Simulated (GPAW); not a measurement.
Entries from a set of simulations; values are calculated unless marked as measured.

```
! title: A 7-layer slab of Ir(111): simulated STM images
! method: GPAW, PAW setups; slab in vacuum (and 1 further level or step)
! program: GPAW 26.7.0
! settings of one run: mode pw, cutoff 400 eV, PBE, k mesh (13, 13), fermi-dirac smearing, smearing width 0.1 eV, nbands 160, dipole on, probe 6.8 Å, height 3.5 Å, STM (-1, 1) V
! cost: 3 runs, 69 min in all on 1 thread of Arm Neoverse V1, shared host (the runs of this entry)
! notes: The images are of Tersoff-Hamann type: an s-wave tip, no tip-sample forces, heights closer than in a microscope. The in-plane lattice was kept as typed, which isn’t the functional’s own and leaves some strain; spin-orbit coupling and temperature are left out.
! work function, upper and lower face: 5.484 and 5.491 eV
! dipole along the normal: 5.3e-4 e Å, near the numerical noise
! corrugation at -1 V: 0.0419 Å
! corrugation at 1 V: 0.128 Å
CELL_PARAMETERS angstrom
2.71529 0.00000 0.00000
1.35765 2.35151 0.00000
0.00000 0.00000 31.30215
ATOMIC_POSITIONS crystal
Ir 0.00000 0.00000 0.28752
Ir 0.33333 0.33333 0.35835
Ir 0.66667 0.66667 0.42917
Ir 0.00000 0.00000 0.50109
Ir 0.33333 0.33333 0.57291
Ir 0.66667 0.66667 0.64418
Ir 0.00000 0.00000 0.71429
```

[Logs are printed without paths, hosts, clocks, repeated set-up lines and the standing remarks that a program may print on its own settings, such as how far it seeks lower states.]

[Hosts, paths, dates, database ids (printed as entryN), source tags and the programs' standing remarks are cut or masked in the printed files.]
